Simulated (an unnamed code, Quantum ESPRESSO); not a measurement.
# The work function of Al(100), 5 layers, one monolayer of Ni on bridge sites, level by level, part 2 of 6

How much energy does it take to lift an electron out of Al(100), 5 layers, one monolayer of Ni on bridge sites, and how far do the settings matter?

Quantum ESPRESSO 7.5; plane-wave DFT, PBE, GBRV ultrasoft pseudopotentials; geometry and cross-check by the unnamed code with PAW datasets.

So far. Step 2 (Geometry from the unnamed code): The relaxation lowers the energy by 12 meV an atom. Held were the atoms numbered 1, 2 and 3; the forces quoted are those on the free ones.

## Step 3: Ground state

A dipole correction (tefield, dipfield, eamp = 0) lets each face keep its own vacuum level; its ramp sits in the vacuum at emaxpos, and symmetry is switched off.

Level of this step: plane-wave DFT, PBE, GBRV ultrasoft pseudopotentials (Quantum ESPRESSO 7.5).

File scf.in:

```
&control
  prefix = 'scf'
  outdir = './out'
  pseudo_dir = './pseudo'
  calculation = 'scf'
  tprnfor = .true.
  tefield = .true.
  dipfield = .true.
/
&system
  ibrav = 0
  nat = 6
  ntyp = 2
  ecutwfc = 40
  ecutrho = 200
  occupations = 'smearing'
  smearing = 'mv'
  degauss = 0.02
  edir = 3
  emaxpos = 0.97
  eopreg = 0.04
  eamp = 0.0
/
&electrons
  conv_thr = 1e-07
  mixing_beta = 0.4
  electron_maxstep = 120
  mixing_mode = 'local-TF'
/
ATOMIC_SPECIES
  Al  26.9815  al_pbe_v1.uspp.F.UPF
  Ni  58.6934  ni_pbe_v1.4.uspp.F.UPF
CELL_PARAMETERS angstrom
  2.86378246380000 0.00000000000000 0.00000000000000
  0.00000000000000 2.86378246380000 0.00000000000000
  0.00000000000000 0.00000000000000 27.10000000000000
ATOMIC_POSITIONS crystal
  Al  0.000000000000 0.000000000000 0.306273062700
  Al  0.500000000000 0.500000000000 0.380996310000
  Al  0.000000000000 0.000000000000 0.455719557200
  Al  0.500000000000 0.500000000000 0.530895068307
  Al  0.000000000000 0.000000000000 0.605842670814
  Ni  0.500000000000 0.000000000000 0.673384482365
K_POINTS automatic
  8 8 1 0 0 0
```

Run with:

```bash
$ OMP_NUM_THREADS=1 mpirun -n 4 pw.x -nk 4 -in scf.in > scf.out
```

The log of the run:

```text
Program PWSCF v.7.5 starts
[citation notice left out]

     Parallel version (MPI & OpenMP), running on       4 processor cores
     Number of MPI processes:                 4
     Threads/MPI process:                     1

     MPI processes distributed on     1 nodes
[...]
Current dimensions of program PWSCF are:
     Max number of different atomic species (ntypx) = 10
     Max number of k-points (npk) =  40000
     Max angular momentum in pseudopotentials (lmaxx) =  4
     Presently no symmetry can be used with electric field

     K-points division:     npool     =       4
     Subspace diagonalization in iterative solution of the eigenvalue problem:
     a serial algorithm will be used

     G-vector sticks info
     --------------------
     sticks:   dense  smooth     PW     G-vecs:    dense   smooth      PW
     Sum         473     373    121                71623    51267    9245

     Using Slab Decomposition

     bravais-lattice index     =            0
     lattice parameter (alat)  =       5.4118  a.u.
     unit-cell volume          =    1499.8435 (a.u.)^3
     number of atoms/cell      =            6
     number of atomic types    =            2
     number of electrons       =        33.00
     number of Kohn-Sham states=           21
     kinetic-energy cutoff     =      40.0000  Ry
     charge density cutoff     =     200.0000  Ry
     scf convergence threshold =      1.0E-07
     mixing beta               =       0.4000
     number of iterations used =            8  local-TF  mixing
     Exchange-correlation=  SLA  PW   PBX  PBC
                           (   1   4   3   4   0   0   0)

     celldm(1)=   5.411765  celldm(2)=   0.000000  celldm(3)=   0.000000
     celldm(4)=   0.000000  celldm(5)=   0.000000  celldm(6)=   0.000000

     crystal axes: (cart. coord. in units of alat)
               a(1) = (   1.000000   0.000000   0.000000 )
               a(2) = (   0.000000   1.000000   0.000000 )
               a(3) = (   0.000000   0.000000   9.463009 )

     reciprocal axes: (cart. coord. in units 2 pi/alat)
               b(1) = (  1.000000  0.000000  0.000000 )
               b(2) = (  0.000000  1.000000  0.000000 )
               b(3) = (  0.000000  0.000000  0.105675 )

     PseudoPot. # 1 for Al read from file:
     ./pseudo/al_pbe_v1.uspp.F.UPF
     Pseudo is Ultrasoft + core correction, Zval =  3.0
     Generated by new atomic code, or converted to UPF format
     Using radial grid of  893 points,  3 beta functions with:
                l(1) =   0
                l(2) =   1
                l(3) =   2
     Q(r) pseudized with  8 coefficients,  rinner =    0.900   0.900   0.900
                                                       0.900   0.900

     PseudoPot. # 2 for Ni read from file:
     ./pseudo/ni_pbe_v1.4.uspp.F.UPF
     Pseudo is Ultrasoft + core correction, Zval = 18.0
     Generated by new atomic code, or converted to UPF format
     Using radial grid of  865 points,  6 beta functions with:
                l(1) =   0
                l(2) =   0
                l(3) =   1
                l(4) =   1
                l(5) =   2
                l(6) =   2
     Q(r) pseudized with 10 coefficients,  rinner =    0.980   0.980   0.980
                                                       0.980   0.980

     atomic species   valence    mass     pseudopotential
     Al                3.00    26.98150     Al( 1.00)
     Ni               18.00    58.69340     Ni( 1.00)

     No symmetry found

   Cartesian axes

     site n.     atom                  positions (alat units)
         1        Al     tau(   1) = (   0.0000000   0.0000000   2.8982648  )
         2        Al     tau(   2) = (   0.5000000   0.5000000   3.6053716  )
         3        Al     tau(   3) = (   0.0000000   0.0000000   4.3124784  )
         4        Al     tau(   4) = (   0.5000000   0.5000000   5.0238650  )
         5        Al     tau(   5) = (   0.0000000   0.0000000   5.7330948  )
         6        Ni     tau(   6) = (   0.5000000   0.0000000   6.3722436  )

     number of k points=    34  Marzari-Vanderbilt smearing, width (Ry)=  0.0200
                       cart. coord. in units 2pi/alat
        k(    1) = (   0.0000000   0.0000000   0.0000000), wk =   0.0312500
        k(    2) = (   0.0000000   0.1250000   0.0000000), wk =   0.0625000
        k(    3) = (   0.0000000   0.2500000   0.0000000), wk =   0.0625000
        k(    4) = (   0.0000000   0.3750000   0.0000000), wk =   0.0625000
        k(    5) = (   0.0000000  -0.5000000   0.0000000), wk =   0.0312500
        k(    6) = (   0.1250000   0.0000000   0.0000000), wk =   0.0625000
        k(    7) = (   0.1250000   0.1250000   0.0000000), wk =   0.0625000
        k(    8) = (   0.1250000   0.2500000   0.0000000), wk =   0.0625000
        k(    9) = (   0.1250000   0.3750000   0.0000000), wk =   0.0625000
        k(   10) = (   0.1250000  -0.5000000   0.0000000), wk =   0.0625000
[...]
k(   34) = (  -0.5000000  -0.5000000   0.0000000), wk =   0.0312500

     Dense  grid:    71623 G-vectors     FFT dimensions: (  25,  25, 240)

     Smooth grid:    51267 G-vectors     FFT dimensions: (  24,  24, 216)

     Check: negative core charge=   -0.000003

     Initial potential from superposition of free atoms

     starting charge      30.9877, renormalised to      33.0000

     negative rho (up, down):  1.013E-03 0.000E+00

     Adding external electric field

     Computed dipole along edir(3) :
        Dipole               10.7007 Ry au,         27.1986 Debye
        Dipole field          0.0897 Ry au,

        Potential amp.       -8.8155 Ry
        Total length         49.1631 bohr

     Starting wfcs are   33 randomized atomic wfcs

     Self-consistent Calculation

     iteration #  1     ecut=    40.00 Ry     beta= 0.40
     Davidson diagonalization with overlap
     c_bands:  1 eigenvalues not converged
     ethr =  1.00E-02,  avg # of iterations = 19.1

     negative rho (up, down):  6.669E-01 0.000E+00

     Adding external electric field

     Computed dipole along edir(3) :
        Dipole              -13.9520 Ry au,        -35.4623 Debye
        Dipole field         -0.1169 Ry au,

        Potential amp.       11.4939 Ry
        Total length         49.1631 bohr

[...]
negative rho (up, down):  8.393E-01 0.000E+00

[...]
Dipole                8.8348 Ry au,         22.4558 Debye
[...]
total energy              =    -397.63827526 Ry
     estimated scf accuracy    <     528.74270125 Ry

[... 61 further iterations ...]
     iteration # 74     ecut=    40.00 Ry     beta= 0.40
[...]
negative rho (up, down):  7.532E-04 0.000E+00

[...]
Dipole                0.0004 Ry au,          0.0010 Debye
[...]
total energy              =    -376.69291799 Ry
     estimated scf accuracy    <       0.00001546 Ry

     iteration # 75     ecut=    40.00 Ry     beta= 0.40
[...]
negative rho (up, down):  5.156E-04 0.000E+00

[...]
Dipole                0.0008 Ry au,          0.0020 Debye
[...]
total energy              =    -376.69291791 Ry
     estimated scf accuracy    <       0.00001738 Ry

     iteration # 76     ecut=    40.00 Ry     beta= 0.40
[...]
negative rho (up, down):  4.881E-04 0.000E+00

[...]
Dipole                0.0009 Ry au,          0.0024 Debye
[...]
total energy              =    -376.69291793 Ry
     estimated scf accuracy    <       0.00002211 Ry

     iteration # 77     ecut=    40.00 Ry     beta= 0.40
[...]
negative rho (up, down):  4.881E-04 0.000E+00

[...]
Dipole                0.0009 Ry au,          0.0024 Debye
[...]
total energy              =    -376.69291800 Ry
     estimated scf accuracy    <       0.00000578 Ry

     iteration # 78     ecut=    40.00 Ry     beta= 0.40
[...]
negative rho (up, down):  4.701E-04 0.000E+00

[...]
Dipole                0.0012 Ry au,          0.0029 Debye
[...]
total energy              =    -376.69291793 Ry
     estimated scf accuracy    <       0.00000636 Ry

     iteration # 79     ecut=    40.00 Ry     beta= 0.40
[...]
negative rho (up, down):  4.292E-04 0.000E+00

[...]
Dipole                0.0013 Ry au,          0.0032 Debye
[...]
total energy              =    -376.69291794 Ry
     estimated scf accuracy    <       0.00000174 Ry

     iteration # 80     ecut=    40.00 Ry     beta= 0.40
[...]
negative rho (up, down):  4.175E-04 0.000E+00

[...]
Dipole                0.0014 Ry au,          0.0036 Debye
[...]
total energy              =    -376.69291799 Ry
     estimated scf accuracy    <       0.00000018 Ry

     iteration # 81     ecut=    40.00 Ry     beta= 0.40
[...]
negative rho (up, down):  4.205E-04 0.000E+00

[...]
Dipole                0.0015 Ry au,          0.0038 Debye
[...]
total energy              =    -376.69291799 Ry
     estimated scf accuracy    <       0.00000031 Ry

     iteration # 82     ecut=    40.00 Ry     beta= 0.40
[...]
negative rho (up, down):  4.239E-04 0.000E+00

[...]
Dipole                0.0016 Ry au,          0.0041 Debye
[...]
total energy              =    -376.69291798 Ry
     estimated scf accuracy    <       0.00000011 Ry

     iteration # 83     ecut=    40.00 Ry     beta= 0.40
[...]
negative rho (up, down):  4.193E-04 0.000E+00

[...]
Dipole                0.0020 Ry au,          0.0050 Debye
[...]
End of self-consistent calculation

          k = 0.0000 0.0000 0.0000 (  6479 PWs)   bands (ev):

  -100.9910 -61.5514 -61.3709 -61.3083  -9.4584  -8.6247  -7.2156  -5.4590
    -3.5164  -1.6585  -0.3401  -0.2660   0.4612   0.7182   0.9633   1.1619
     2.7575   4.7325   5.4077   5.5921   6.8329

          k = 0.0000 0.1250 0.0000 (  6455 PWs)   bands (ev):

  -100.9908 -61.5511 -61.3707 -61.3116  -9.1770  -8.3451  -6.9392  -5.1860
    -3.2454  -1.4063  -0.2172  -0.1927   0.4586   0.4738   1.0981   1.3226
     3.0043   3.7653   4.4796   5.0458   5.6941

          k = 0.0000 0.2500 0.0000 (  6429 PWs)   bands (ev):

  -100.9902 -61.5505 -61.3700 -61.3195  -8.3357  -7.5100  -6.1152  -4.3774
    -2.4616  -0.7637  -0.1757   0.0829   0.2492   0.4391   0.5050   0.9493
     1.3098   2.0868   2.7009   3.9209   4.5390

          k = 0.0000 0.3750 0.0000 (  6409 PWs)   bands (ev):

  -100.9897 -61.5499 -61.3695 -61.3273  -6.9438  -6.1309  -4.7643  -3.0860
    -2.5771  -1.8812  -1.3225  -0.6346  -0.2477   0.3441   0.5368   0.6174
     0.8063   1.1214   1.8997   3.3590   3.8299

          k = 0.0000-0.5000 0.0000 (  6386 PWs)   bands (ev):

  -100.9895 -61.5495 -61.3692 -61.3306  -5.0510  -4.9874  -4.3422  -4.1099
    -3.0510  -2.7943  -1.6261  -1.0154  -0.4239   0.2530   0.4494   0.5510
     0.7480   1.5186   1.8231   2.8851   3.1689

          k = 0.1250 0.0000 0.0000 (  6455 PWs)   bands (ev):

  -100.9908 -61.5511 -61.3744 -61.3080  -9.1770  -8.3449  -6.9385  -5.1836
    -3.2349  -1.3906  -0.2834  -0.1748   0.2310   0.7312   1.0920   1.2895
     3.0466   3.7417   4.5448   5.0061   5.6935

[...]
the Fermi energy is     1.3049 ev

!    total energy              =    -376.69291799 Ry
     estimated scf accuracy    <          4.9E-09 Ry
     smearing contrib. (-TS)   =       0.00400122 Ry
     internal energy E=F+TS    =    -376.69691920 Ry

     The total energy is F=E-TS. E is the sum of the following terms:
     one-electron contribution =   -1737.47092021 Ry
     hartree contribution      =     873.90532765 Ry
     xc contribution           =     -56.82652038 Ry
     ewald contribution        =     543.69519371 Ry
     electric field correction =       0.00000003 Ry

     convergence has been achieved in  83 iterations

     negative rho (up, down):  4.193E-04 0.000E+00

     Forces acting on atoms (cartesian axes, Ry/au):

     atom    1 type  1   force =     0.00000010   -0.00000016   -0.00576474
     atom    2 type  1   force =     0.00000009   -0.00000014    0.00994971
     atom    3 type  1   force =     0.00000008   -0.00000014   -0.00338023
     atom    4 type  1   force =     0.00000008   -0.00000015   -0.00138817
     atom    5 type  1   force =     0.00000007   -0.00000015    0.00284055
     atom    6 type  2   force =    -0.00000042    0.00000073   -0.00225712

     Total force =     0.012599     Total SCF correction =     0.000129

[...]
=------------------------------------------------------------------------------=
   JOB DONE.
=------------------------------------------------------------------------------=
[key lines of the parts left out:]
Dipole field          0.0000 Ry au,
```

Read from the output:

| Quantity | Value |
| --- | --- |
| free energy | -5125.1682 eV |
| Fermi energy | 1.305 eV |
| dipole along the normal | 0.001041 e·Å |

Routines nest. By routine:

```
     routine   calls
       PWSCF       1
   electrons       1
     c_bands      83
     cegterg     749
       h_psi    4012
        fftw  121059
    vloc_psi    4012
     mix_rho      83
    sum_band      83
        ffts    9797
      calbec    4795
h_psi:calbec    4012
  add_vuspsi    4012
       s_psi    4012
```

The run needed 83 iterations to bring the estimated error under 1e-07 Ry; the largest force on any atom, held or free, is 0.26 eV/Å.

## Step 4: Potential by pp.x

The vacuum level is read from the electrostatic potential (plot_num = 11), averaged over planes.

File pot.in:

```
&inputpp
  prefix = 'scf'
  outdir = './out'
  filplot = 'pot.dat'
  plot_num = 11
/
```

Run with:

```bash
$ OMP_NUM_THREADS=1 mpirun -n 4 pp.x -in pot.in > pot.out
```

The log of the run:

```text
[banner, memory and clock lines left out]
Program POST-PROC v.7.5 starts

          URL

     ./out/scf.save/

     IMPORTANT: XC functional enforced from input :
     Exchange-correlation= PBE
                           (   1   4   3   4   0   0   0)
     Any further DFT definition will be discarded
     Please, verify this is what you really want

     Check: negative core charge=   -0.000003

     negative rho (up, down):  4.193E-04 0.000E+00

     Adding external electric field

     Computed dipole along edir(3) :
        Dipole                0.0020 Ry au,          0.0050 Debye
        Dipole field          0.0000 Ry au,

        Potential amp.       -0.0016 Ry
        Total length         49.1631 bohr

     Calling punch_plot, plot_num =  11

     Adding external electric field

     Computed dipole along edir(3) :
        Dipole                0.0020 Ry au,          0.0050 Debye
        Dipole field          0.0000 Ry au,

        Potential amp.       -0.0016 Ry
        Total length         49.1631 bohr

     Writing data to file  pot.dat
     Message from routine chdens:
     namelist plot not found or invalid, exiting
```

Read from the output:

```
work function of the upper face                                       : 4.309 eV
slope of the potential above                                          : 1.95e-4 eV/Å
upper vacuum line continued to the top atoms, over the Fermi level    : 4.308 eV
work function of the lower face                                       : 4.332 eV
slope of the potential below                                          : -1.34e-4 eV/Å
lower vacuum line continued to the bottom atoms, over the Fermi level : 4.331 eV
```

The potential energy, planar mean oscillates, so the rows of the table below give means over windows of 2.03 Å about each position, cut where the curve ends. Its maxima inside the range that stand out by 2 % of the span (Å: eV): 9.3: -2.07, 11.3: -1.92, 13.3: -1.88, 15.4: -1.96, 17.4: -0.917. Its minima: 8.4: -11.7, 10.3: -11.9, 12.3: -11.8, 14.3: -12.0, 16.4: -11.8, 18.3: -14.7.

Electrostatic potential energy of an electron, with the sawtooth; zero at the Fermi level. The potential energy, planar mean by z; means over each step:

```
z (Å)  potential energy, planar mean (eV)
 1.01                                4.33
 3.04                                4.33
 5.08                                4.30
 7.11                             -0.0868
 9.14                               -6.74
11.17                               -6.69
13.20                               -6.64
15.23                               -6.73
17.26                               -7.20
19.29                              -0.816
21.32                                4.27
23.35                                4.31
25.38                                4.31
```

Electrostatic potential energy in the ca plane at fractional y = 0.000, with atoms of Al and Ni within 0.2 Å of it. With pseudopotentials it is smooth inside the atoms' cores, unlike the true potential.

Values in eV, 5 rows by 16 columns, each cell a mean:
```
 -2   1 -16 -39  -3   2 -13 -41  -6  -2   3   4   4   4   4   4
  0   0  -3  -8   0   0  -2  -9 -19 -37   0   4   4   4   4   4
  0   0   0  -2   1  -1   0  -2 -28 -51  -1   4   4   4   4   4
 -1   1  -7 -17  -1   1  -5 -18 -12 -22   1   4   4   4   4   4
 -3   2 -21 -48  -4   2 -16 -50  -7   1   3   4   4   4   4   4
```
Columns run along c (16.0 Å, from fractional 0.34 to 0.93 of the cell; values clipped at the 3rd and 97th percentile), rows up along a (2.9 Å). Atoms in or near the plane, at fractional coordinates: Al at (0.46, 0.00), Al at (0.61, 0.00), Ni at (0.67, 0.50).

The vacuum is flat to 0.2 meV/Å, so its level is well defined. Inside the slab the curve depends on the local part of the pseudopotentials; only the vacuum level has a meaning of its own.

## Step 5: Macroscopic average

average.x takes the planar mean and smooths it over a window of one repeat.

File avg.in:

```
1
pot.dat
1.0
535
3
3.8266954024
```

Run with:

```bash
$ OMP_NUM_THREADS=1 average.x < avg.in > avg.out
```

The log of the run:

```text
[banner, memory and clock lines left out]
Program AVERAGE v.7.5 starts

          URL

     Reading header from file  pot.dat
     Reading data from file  pot.dat
     Output written to file avg.dat

[...]
```

Numbers from this step:

| Item | Value |
| --- | --- |
| average.x's running mean inside the slab, on the run's own zero | -5.368 eV |
| mean potential by an exact Fourier window inside the slab, on the run's own zero | -5.366 eV |

The potential energy (planar mean) oscillates, so the rows of the table below give means over windows of 2.03 Å about each position, cut where the curve ends. Its maxima inside the range that stand out by 2 % of the span (Å: eV): 9.3: -2.05, 11.3: -1.87, 13.4: -1.86, 15.4: -1.92, 17.4: -0.925. Its minima: 8.3: -11.7, 10.3: -11.9, 12.4: -11.8, 14.4: -12.0, 16.4: -11.8, 18.2: -14.9.

Electrostatic potential energy of an electron, with the sawtooth; zero at the Fermi level; window 2.0250 Å. Table of potential energy by z; means over each step:

```
z (Å)  planar mean (eV)  running mean (eV)
 1.01              4.33               4.33
 3.04              4.33               4.33
 5.08              4.30               4.24
 7.11           -0.0873             -0.531
 9.14             -6.73              -6.65
11.17             -6.68              -6.68
13.20             -6.64              -6.65
15.23             -6.73              -6.69
17.26             -7.20              -6.71
19.29            -0.815             -0.891
21.32              4.27               4.23
23.35              4.31               4.31
25.38              4.31               4.31
```

Where the running mean is not flat inside, average.x's window, rounded to the grid, doesn't match the spacings there.

(Part 2 of 6 ends here.)

[Logs are printed without paths, hosts, clocks, repeated set-up lines and the standing remarks that a program may print on its own settings, such as how far it seeks lower states.]

[Hosts, paths, dates, database ids (printed as entryN), source tags and the programs' standing remarks are cut or masked in the printed files.]

[Maps of the electrostatic potential energy from the unnamed code leave out the sawtooth potential of an applied field or a dipole correction, so their vacuum need not be flat; planar profiles and work functions include it.]
